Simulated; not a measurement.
**LiF (001) on Pt(100): work function and capacitance**

Wanted: Δφ, ε and EOT of LiF (001) on Pt(100).

Program: an electronic-structure code. Level of theory: plane-wave DFT, PBE-D3(BJ), built-in PAW, in the first sound run; inputs show where later runs differ. Results are calculated unless marked as measured.

This is a report of a sequence of runs, with most program output left out.

### 1. Set-up

The cell holds 4 atoms: 4 Pt. Its edges and angles: a = 2.850 Å, b = 2.850 Å, c = 23.751 Å, α = 90.0°, β = 90.0°, γ = 90.0°. Vacuum lies along c.

### 2. The bare metal

The metal alone, strained to the film's lattice, gives the work function from which the change is counted. The dipole correction removes the false field that a one-sided slab makes across the periodic vacuum, so each face gets a flat vacuum level of its own.

Contents of input.yaml:

```yaml
crystal:
  lattice:
    - [2.84964033, 0.0, 0.0]
    - [0.0, 2.84964033, 0.0]
    - [0.0, 0.0, 23.7512486265]
  atoms:
    - { symbol: Pt, position: [0.5, 0.5, 0.3789274468] }
    - { symbol: Pt, position: [0.0, 0.0, 0.4596424823] }
    - { symbol: Pt, position: [0.5, 0.5, 0.5403575177] }
    - { symbol: Pt, position: [0.0, 0.0, 0.6210725532] }
kpoints:
  mp_grid: { grid: [12, 12, 1] }
hamiltonian:
  xc: pbe
  dispersion: d3bj
scf:
  occupations: { method: fermi_dirac, width: 0.1 }
  convergence: { dr2_threshold: 1.0e-09 }
efield:
  axis: 3
  dipole_correction: true
  ramp_position: 0.97
  ramp_width: 0.06
relax:
  f_tol: 0.005
  max_steps: 90
  constraints: [{ sites: [0, 1] }]
output:
  write_potential: true
  write_density: true
  volumetric_format: npy
```

The run is started by

```console
dft run input.yaml --threads 4 --pin off --max-ram 8192MiB --backend cpu --events-out ev --progress --plain --runs-dir out
```

The job ended after 41 s (4 threads of Arm Neoverse N1, shared host; peak memory 0.55 GiB).

The steps of the relaxation:

| step | energy less that of the first step (eV) | largest force component (eV/Å) |
| --- | --- | --- |
| 1 | 0.0000 | 0.4041 |
| 2 | -0.0010 | 0.4736 |
| 3 | -0.0193 | 0.0340 |
| 4 | -0.0194 | 0.0028 |

Forces are held to the 8 operations that the run works with; a distortion that breaks them can't arise in this run.

The atoms that moved most (Å):

| atom | dx | dy | dz | length |
| --- | --- | --- | --- | --- |
| Pt4 | 0.000 | 0.000 | -0.101 | 0.101 |
| Pt3 | 0.000 | 0.000 | -0.045 | 0.045 |

The relaxed structure:

```cif
data_structure
_symmetry_space_group_name_H-M 'P 1'
_symmetry_Int_Tables_number 1
_cell_length_a 2.8496
_cell_length_b 2.8496
_cell_length_c 23.7512
_cell_angle_alpha 90.000
_cell_angle_beta 90.000
_cell_angle_gamma 90.000
_cell_volume 192.87
loop_
_atom_site_label
_atom_site_type_symbol
_atom_site_fract_x
_atom_site_fract_y
_atom_site_fract_z
_atom_site_occupancy
Pt1 Pt 0.50000 0.50000 0.37893 1
Pt2 Pt 0.00000 0.00000 0.45964 1
Pt3 Pt 0.50000 0.50000 0.53848 1
Pt4 Pt 0.00000 0.00000 0.61680 1
```

This step gave:

| Quantity | Value |
| --- | --- |
| energy at zero smearing | -50092.2898 eV |
| work function, upper face | 5.578 eV |
| dipole along the normal | 4.61e-4 e·Å |

Running mean over 1.917 and then 2.015 Å of the planar mean; the ramp of the sawtooth is left out. The electron's electrostatic potential energy less the Fermi level by z:

| z (Å) | electron's electrostatic potential energy less the Fermi level (eV) |
| --- | --- |
| 3 | 5.59 |
| 4 | 5.59 |
| 5 | 5.58 |
| 6 | 5.47 |
| 7 | 3.79 |
| 8 | -2.67 |
| 9 | -9.35 |
| 10 | -11.4 |
| 11 | -11.8 |
| 12 | -12.1 |
| 13 | -12.1 |
| 14 | -11.6 |
| 15 | -7.64 |
| 16 | -0.0491 |
| 17 | 4.83 |
| 18 | 5.53 |
| 19 | 5.58 |
| 20 | 5.58 |

The relaxation took 4 steps and lowered the energy by 0.019 eV; the largest force on the free atoms ends at 0.0028 eV/Å.

The work function of the upper face is 5.58 eV.

### 3. Film on the metal, relaxed, 6 atoms, units 1

System of this step: 1 unit of LiF (001) on Pt(100). The cell holds 6 atoms: 4 Pt, 1 Li and 1 F. Cell: a = 2.850 Å, b = 2.850 Å, c = 26.523 Å, α = 90.0°, β = 90.0°, γ = 90.0°. Regions: metal, 4 atoms (4 Pt); film, 2 atoms (1 Li and 1 F). Vacuum lies along c.

The structure is relaxed first, because levels and dipoles at a surface follow the positions of the outer atoms.

input.yaml, the sections that differ from step 2:

```yaml
crystal:
  lattice:
    - [2.84964033, 0.0, 0.0]
    - [0.0, 2.84964033, 0.0]
    - [0.0, 0.0, 26.5232486265]
  atoms:
    - { symbol: Pt, position: [0.5, 0.5, 0.3393249495] }
    - { symbol: Pt, position: [0.0, 0.0, 0.4116042883] }
    - { symbol: Pt, position: [0.5, 0.5, 0.4838836272] }
    - { symbol: Pt, position: [0.0, 0.0, 0.5561629661] }
    - { symbol: Li, position: [0.0, 0.0, 0.6606750505] }
    - { symbol: F, position: [0.5, 0.5, 0.6606750505] }
# kpoints, hamiltonian, scf, efield, relax, output: as in step 2
```

Wall time 61 s (4 threads); peak memory 0.64 GiB; 3.9 min of CPU time.

Step by step:

| step | energy less that of the first step (eV) | largest force component (eV/Å) |
| --- | --- | --- |
| 1 | 0.0000 | 0.6980 |
| 2 | -0.0365 | 0.5081 |
| 3 | -0.0554 | 0.0426 |
| 4 | -0.0559 | 0.0076 |
| 5 | -0.0559 | 0.0004 |

The run keeps the 8 symmetry operations that it works with, so distortions that break them were not tested.

The atoms that moved most (Å):

| atom | dx | dy | dz | length |
| --- | --- | --- | --- | --- |
| F6 | 0.000 | 0.000 | 0.203 | 0.203 |
| Li5 | 0.000 | 0.000 | 0.176 | 0.176 |
| Pt4 | 0.000 | 0.000 | -0.109 | 0.109 |
| Pt3 | 0.000 | 0.000 | -0.046 | 0.046 |

Final coordinates:

```cif
data_structure
_symmetry_space_group_name_H-M 'P 1'
_symmetry_Int_Tables_number 1
_cell_length_a 2.8496
_cell_length_b 2.8496
_cell_length_c 26.5232
_cell_angle_alpha 90.000
_cell_angle_beta 90.000
_cell_angle_gamma 90.000
_cell_volume 215.38
loop_
_atom_site_label
_atom_site_type_symbol
_atom_site_fract_x
_atom_site_fract_y
_atom_site_fract_z
_atom_site_occupancy
Pt1 Pt 0.50000 0.50000 0.33932 1
Pt2 Pt 0.00000 0.00000 0.41160 1
Pt3 Pt 0.50000 0.50000 0.48213 1
Pt4 Pt 0.00000 0.00000 0.55204 1
Li5 Li 0.00000 0.00000 0.66732 1
F6 F 0.50000 0.50000 0.66832 1
```

Numbers from this step:

```
energy at zero smearing        : -51108.4660 eV
work function, upper face      : 5.337 eV
work function, lower face      : 5.587 eV
dipole along the normal        : 0.01123 e·Å
step between the vacuum levels : -0.2502 eV
```

Running mean over 1.917 and then 2.015 Å of the planar mean; the ramp of the sawtooth is left out. Electron's electrostatic potential energy less the Fermi level against z:

| z (Å) | electron's electrostatic potential energy less the Fermi level (eV) |
| --- | --- |
| 4 | 5.59 |
| 5 | 5.58 |
| 6 | 5.47 |
| 7 | 3.78 |
| 8 | -2.67 |
| 9 | -9.36 |
| 10 | -11.4 |
| 11 | -11.8 |
| 12 | -12.1 |
| 13 | -12.1 |
| 14 | -11.6 |
| 15 | -7.65 |
| 16 | -1.21 |
| 17 | 0.320 |
| 18 | -0.209 |
| 19 | 2.86 |
| 20 | 5.13 |
| 21 | 5.33 |
| 22 | 5.34 |
| 23 | 5.34 |

The relaxation took 5 steps and lowered the energy by 0.056 eV; the largest force on the free atoms ends at 4.2e-4 eV/Å.

The work function is now 5.34 eV, -0.24 eV from the bare metal.

### 4. Atoms held, 6 atoms, units 1, field 0.1 V/Å

A sawtooth potential applies the field, turning back in the middle of the vacuum. With the dipole correction the typed value is the field outside the slab. The induced dipole is small, so the SCF threshold is tight.

Contents of input.yaml:

```yaml
crystal:
  lattice:
    - [2.84964033, 0.0, 0.0]
    - [0.0, 2.84964033, 0.0]
    - [0.0, 0.0, 26.5232486265]
  atoms:
    - { symbol: Pt, position: [0.5, 0.5, 0.3393249495] }
    - { symbol: Pt, position: [0.0, 0.0, 0.4116042883] }
    - { symbol: Pt, position: [0.5, 0.5, 0.4821348463] }
    - { symbol: Pt, position: [0.0, 0.0, 0.5520430209] }
    - { symbol: Li, position: [0.0, 0.0, 0.6673194011] }
    - { symbol: F, position: [0.5, 0.5, 0.6683203528] }
kpoints:
  mp_grid: { grid: [12, 12, 1] }
hamiltonian:
  xc: pbe
  dispersion: d3bj
scf:
  occupations: { method: fermi_dirac, width: 0.1 }
  convergence: { dr2_threshold: 1.0e-10 }
efield:
  axis: 3
  dipole_correction: true
  ramp_position: 0.97
  ramp_width: 0.06
  amplitude: 0.1
output:
  write_potential: true
  write_density: true
  volumetric_format: npy
```

Wall time 25 s (4 threads); peak memory 0.68 GiB.

This step gave:

| Quantity | Value |
| --- | --- |
| energy at zero smearing | -51108.4694 eV |
| dipole along the normal | 0.05690 e·Å |

The dipole is 0.0569 e·Å.

### 5. Single point, 6 atoms, units 1, field -0.1 V/Å

Edit input.yaml of step 4 so:

```diff
@@ -25,3 +25,3 @@
   ramp_width: 0.06
-  amplitude: 0.1
+  amplitude: -0.1
 output:
```

Run time: 26 s. Hardware: 4 threads; peak memory 0.68 GiB; 1.7 min of CPU time.

Numbers from this step:

```
energy at zero smearing : -51108.4672 eV
dipole along the normal : -0.03438 e·Å
```

The dipole is -0.0344 e·Å.

### 6. Response with the atoms held, 6 atoms, units 1

This step: plane-wave DFT, PBE-D3(BJ), built-in PAW; a film on a metal in a field, atoms held.

The two fields give this film's response with the atoms held: the electronic part.

Numbers from this step:

```
equivalent conductor thickness p/(ε₀AE) : 10.17 Å
distance between the outer atoms        : 8.726 Å
vacuum-equivalent thickness             : 0.07632 Å
film thickness                          : 3.084 Å
```

Local field over the applied field, running mean. From the potentials at -0.1 and 0.1 V/Å; running mean over 1.917 and then 2.015 Å. Local field over applied field against z:

| z (Å) | local field over applied field |
| --- | --- |
| 4.5 | 0.996 |
| 5.0 | 0.989 |
| 5.5 | 0.970 |
| 6.0 | 0.926 |
| 6.5 | 0.838 |
| 7.0 | 0.695 |
| 7.5 | 0.511 |
| 8.0 | 0.316 |
| 8.5 | 0.156 |
| 9.0 | 0.0544 |
| 9.5 | 0.00812 |
| 10.0 | -0.00134 |
| 10.5 | 0.00195 |
| 11.0 | 0.00454 |
| 11.5 | 0.00533 |
| 12.0 | 0.00532 |
| 12.5 | 0.00497 |
| 13.0 | 0.00306 |
| 13.5 | 2.6e-4 |
| 14.0 | 0.00421 |
| 14.5 | 0.0329 |
| 15.0 | 0.0941 |
| 15.5 | 0.181 |
| 16.0 | 0.270 |
| 16.5 | 0.331 |
| 17.0 | 0.365 |
| 17.5 | 0.401 |
| 18.0 | 0.470 |
| 18.5 | 0.584 |
| 19.0 | 0.720 |
| 19.5 | 0.842 |
| 20.0 | 0.927 |
| 20.5 | 0.972 |
| 21.0 | 0.990 |
| 21.5 | 0.997 |
| 22.0 | 0.999 |

Electrons, planar mean, per unit field. The induced electron density by z:

| z (Å) | induced electron density (e/Å³ per V/Å) |
| --- | --- |
| 4.5 | 1.3e-5 |
| 5.0 | 3.8e-5 |
| 5.5 | 1.1e-4 |
| 6.0 | 3.0e-4 |
| 6.5 | 7.6e-4 |
| 7.0 | 0.00179 |
| 7.5 | 0.00350 |
| 8.0 | 0.00423 |
| 8.5 | 3.2e-4 |
| 9.0 | 4.0e-4 |
| 9.5 | -1.7e-4 |
| 10.0 | -2.6e-4 |
| 10.5 | 2.0e-4 |
| 11.0 | -1.5e-4 |
| 11.5 | 8.4e-5 |
| 12.0 | -1.5e-5 |
| 12.5 | -1.6e-4 |
| 13.0 | -5.8e-5 |
| 13.5 | 1.8e-4 |
| 14.0 | 7.3e-5 |
| 14.5 | 3.9e-5 |
| 15.0 | 5.7e-5 |
| 15.5 | -0.00308 |
| 16.0 | -0.00229 |
| 16.5 | 1.7e-4 |
| 17.0 | 0.00196 |
| 17.5 | -2.9e-4 |
| 18.0 | -0.00112 |
| 18.5 | -0.00350 |
| 19.0 | -0.00198 |
| 19.5 | -8.0e-4 |
| 20.0 | -2.9e-4 |
| 20.5 | -9.2e-5 |
| 21.0 | -2.8e-5 |
| 21.5 | -8.0e-6 |
| 22.0 | -2.2e-6 |

By hand: between -0.1 and 0.1 V/Å the dipole changes by 0.09128 e·Å, a slope of 0.4564 e·Å²/V. A perfect conductor of thickness t has p = ε₀AEt, so t = 180.95 × 0.4564 / 8.120 = 10.17 Å (e/ε₀ = 180.95 V·Å, A in Å²).

From the metal's top layer to the film's top atom it is 3.1 Å, gap included. Seen from far outside, the potential is that of a bare conductor whose surface lies 0.08 Å under the top atom: the vacuum-equivalent thickness, 0.08 Å.

### 7. Field on, atoms free, 6 atoms, units 1, field 0.1 V/Å

This step: plane-wave DFT, PBE-D3(BJ), built-in PAW.

Now the atoms may follow the field. A weak field makes forces of meV/Å to tens of meV/Å, so the force tolerance is set well below the usual one.

Edit input.yaml of step 5 so:

```diff
@@ -25,3 +25,7 @@
   ramp_width: 0.06
-  amplitude: -0.1
+  amplitude: 0.1
+relax:
+  f_tol: 0.001
+  max_steps: 60
+  constraints: [{ sites: [0, 1] }]
 output:
```

Run time: 56 s. Hardware: 4 threads; peak memory 0.62 GiB; 3.5 min of CPU time.

The steps of the relaxation:

| step | energy less that of the first step (eV) | largest force component (eV/Å) |
| --- | --- | --- |
| 1 | 0.0000 | 0.0437 |
| 2 | -0.0002 | 0.0131 |
| 3 | -0.0002 | 0.0044 |
| 4 | -0.0002 | 0.0003 |

The run keeps the 8 symmetry operations that it works with, so distortions that break them were not tested.

The atoms that moved most (Å):

| atom | dx | dy | dz | length |
| --- | --- | --- | --- | --- |
| F6 | 0.000 | 0.000 | -0.011 | 0.011 |

The relaxed structure:

```xyz
6
Lattice="2.8496 0.0000 0.0000 0.0000 2.8496 0.0000 0.0000 0.0000 26.5232" Properties=species:S:1:pos:R:3
Pt    1.4248    1.4248    9.0000
Pt    0.0000    0.0000   10.9171
Pt    1.4248    1.4248   12.7878
Pt    0.0000    0.0000   14.6418
Li    0.0000    0.0000   17.7000
F     1.4248    1.4248   17.7153
```

Numbers from this step:

| Quantity | Value |
| --- | --- |
| energy at zero smearing | -51108.4696 eV |
| dipole along the normal | 0.06182 e·Å |

The relaxation took 4 steps and lowered the energy by 2.4e-4 eV; the largest force on the free atoms ends at 3.5e-4 eV/Å.

The dipole is 0.0618 e·Å.

### 8. Field on, atoms free, 6 atoms, units 1, field -0.1 V/Å

The opposite sign, again from the field-free geometry; the difference of the two cancels what relaxes without a field.

Edit input.yaml of step 7 so:

```diff
@@ -25,3 +25,3 @@
   ramp_width: 0.06
-  amplitude: 0.1
+  amplitude: -0.1
 relax:
```

Wall time 55 s (4 threads); peak memory 0.62 GiB.

Step by step:

| step | energy less that of the first step (eV) | largest force component (eV/Å) |
| --- | --- | --- |
| 1 | 0.0000 | 0.0444 |
| 2 | -0.0002 | 0.0135 |
| 3 | -0.0002 | 0.0044 |
| 4 | -0.0003 | 0.0004 |

The run keeps the 8 symmetry operations that it works with, so distortions that break them were not tested.

The atoms that moved most (Å):

| atom | dx | dy | dz | length |
| --- | --- | --- | --- | --- |
| F6 | 0.000 | 0.000 | 0.012 | 0.012 |

Final coordinates:

```cif
data_structure
_symmetry_space_group_name_H-M 'P 1'
_symmetry_Int_Tables_number 1
_cell_length_a 2.8496
_cell_length_b 2.8496
_cell_length_c 26.5232
_cell_angle_alpha 90.000
_cell_angle_beta 90.000
_cell_angle_gamma 90.000
_cell_volume 215.38
loop_
_atom_site_label
_atom_site_type_symbol
_atom_site_fract_x
_atom_site_fract_y
_atom_site_fract_z
_atom_site_occupancy
Pt1 Pt 0.50000 0.50000 0.33932 1
Pt2 Pt 0.00000 0.00000 0.41160 1
Pt3 Pt 0.50000 0.50000 0.48214 1
Pt4 Pt 0.00000 0.00000 0.55205 1
Li5 Li 0.00000 0.00000 0.66733 1
F6 F 0.50000 0.50000 0.66876 1
```

This step gave:

```yaml
energy_at_zero_smearing: -51108.4674 eV
dipole_along_the_normal: -0.03940 e·Å
```

The relaxation took 4 steps and lowered the energy by 2.5e-4 eV; the largest force on the free atoms ends at 3.6e-4 eV/Å.

The dipole is -0.0394 e·Å.

### 9. Response with the atoms relaxed, 6 atoms, units 1

This step: plane-wave DFT, PBE-D3(BJ), built-in PAW; a film on a metal in a field, atoms relaxed.

The two relaxed runs give the static response.

Numbers from this step:

```yaml
equivalent_conductor_thickness_p_eps_0ae: 11.28 Å
distance_between_the_outer_atoms: 8.738 Å
vacuum_equivalent_thickness: -1.016 Å
film_thickness: 3.096 Å
```

Local field over the applied field, running mean. From the potentials at -0.1 and 0.1 V/Å; running mean over 1.917 and then 2.015 Å. The local field over applied field by z:

| z (Å) | local field over applied field |
| --- | --- |
| 4.5 | 0.996 |
| 5.0 | 0.989 |
| 5.5 | 0.970 |
| 6.0 | 0.926 |
| 6.5 | 0.838 |
| 7.0 | 0.695 |
| 7.5 | 0.511 |
| 8.0 | 0.317 |
| 8.5 | 0.156 |
| 9.0 | 0.0543 |
| 9.5 | 0.00767 |
| 10.0 | -0.00288 |
| 10.5 | -0.00194 |
| 11.0 | 2.3e-4 |
| 11.5 | 0.00277 |
| 12.0 | 0.00225 |
| 12.5 | 6.5e-4 |
| 13.0 | 5.3e-4 |
| 13.5 | 0.00118 |
| 14.0 | 0.0118 |
| 14.5 | 0.0449 |
| 15.0 | 0.0713 |
| 15.5 | -0.0473 |
| 16.0 | -0.0391 |
| 16.5 | 0.0846 |
| 17.0 | 0.0928 |
| 17.5 | 0.390 |
| 18.0 | 0.436 |
| 18.5 | 0.306 |
| 19.0 | 0.477 |
| 19.5 | 0.530 |
| 20.0 | 0.713 |
| 20.5 | 0.944 |
| 21.0 | 0.987 |
| 21.5 | 0.997 |
| 22.0 | 0.999 |

From the metal's top layer to the film's top atom it is 3.1 Å, gap included. Seen from far outside, the potential is that of a bare conductor whose surface lies 1.02 Å over the top atom: the vacuum-equivalent thickness, -1.02 Å.

(Part 1 of 3 ends here.)

[Logs are printed without paths, hosts, clocks, repeated set-up lines and the standing remarks that a program may print on its own settings, such as how far it seeks lower states.]

[Hosts, paths, dates, database ids (printed as entryN), source tags and the programs' standing remarks are cut or masked in the printed files.]

[Maps of the electrostatic potential energy from the program leave out the sawtooth potential of an applied field or a dipole correction, so their vacuum need not be flat; planar profiles and work functions include it.]
